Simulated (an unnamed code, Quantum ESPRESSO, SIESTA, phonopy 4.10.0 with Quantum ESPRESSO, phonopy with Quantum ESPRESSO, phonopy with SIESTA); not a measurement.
## InH3 (Pm-3m): converging finite-displacement phonons: from forces to phonons, Quantum ESPRESSO LDA (own cell)

phonopy 4.10.0 with Quantum ESPRESSO 7.5; DFT LDA, plane waves, GBRV ultrasoft pseudopotentials.

The structure was built from a prototype and need not be the compound's stable phase.

It takes space group Pm-3m (No. 221, cubic). Conventional cell: a = 3.790 Å, b = 3.790 Å, c = 3.790 Å, α = 90.00°, β = 90.00°, γ = 90.00°. Nearest to In lie 6 H at 1.90 Å. Nearest to H lie 2 In at 1.90 Å. Farther neighbours are not listed.

Worked out from the results:

```yaml
highest_optical_zone_centre_mode_no_lo_to_term: 1560 cm⁻¹
lowest_optical_zone_centre_mode: 349.6 cm⁻¹
```

No LO-TO term; unit eigenvectors of the mass-weighted matrix. Modes at Γ, with each element's share of the kinetic energy:

| mode | frequency (cm⁻¹) | symmetry | In % | H % |
| --- | --- | --- | --- | --- |
| 1 | 0.0 | T1u | 97 | 3 |
| 2 | 0.0 | T1u | 97 | 3 |
| 3 | 0.0 | T1u | 97 | 3 |
| 4 | 349.6 | T1u | 2 | 98 |
| 5 | 349.6 | T1u | 2 | 98 |
| 6 | 349.6 | T1u | 2 | 98 |
| 7 | 423.7 | T2u | 0 | 100 |
| 8 | 423.7 | T2u | 0 | 100 |
| 9 | 423.7 | T2u | 0 | 100 |
| 10 | 1560.2 | T1u | 0 | 100 |
| 11 | 1560.2 | T1u | 0 | 100 |
| 12 | 1560.2 | T1u | 0 | 100 |

Displacements in mode 4 (349.6 cm⁻¹), the largest set to 1:
```
In1  0.00 -0.01 -0.02
H2   0.01  0.39  1.00
H3   0.04  0.12  1.00
H4   0.04  0.39  0.31
```

Displacements in mode 10 (1560.2 cm⁻¹), the largest set to 1:
```
In1  0.00  0.00 -0.01
H2   0.00  0.02 -0.16
H3   0.00 -0.12 -0.16
H4   0.00  0.02  1.00
```

The lowest optical mode at Γ lies at 350 cm⁻¹.

What was run to get this?

The system, level and task follow from the heading and the kind of results. Meshes, cutoffs and thresholds can't be read from the results; these are the ones that the run used.

Contents of phonons.py:

```python
import numpy as np
import phonopy

ph = phonopy.load('phonopy_disp.yaml', produce_fc=False, is_nac=False)
f = np.load('forces.npy')
ph.forces = f - f.mean(axis=1, keepdims=True)
ph.produce_force_constants()
ph.symmetrize_force_constants()
ph.run_qpoints([[0, 0, 0]])
print('THz', np.round(ph.qpoints.frequencies[0], 3))
ph.set_irreps([0, 0, 0], degeneracy_tolerance=0.05)
ph.show_irreps()
```

Started as:

```console
$ python phonons.py
```

The run (Quantum ESPRESSO, forces on displaced supercells, LDA, InH3, 4 atoms, k-mesh 10×10×10, supercell 1×1×1) took 32 s on 4 threads of Arm Neoverse V1, shared host.

[Host names and launcher messages were left out of these logs when they were recorded.]

[Logs are printed without paths, hosts, clocks, repeated set-up lines and the standing remarks that a program may print on its own settings, such as how far it seeks lower states.]

[Hosts, paths, dates, database ids (printed as entryN), source tags and the programs' standing remarks are cut or masked in the printed files.]
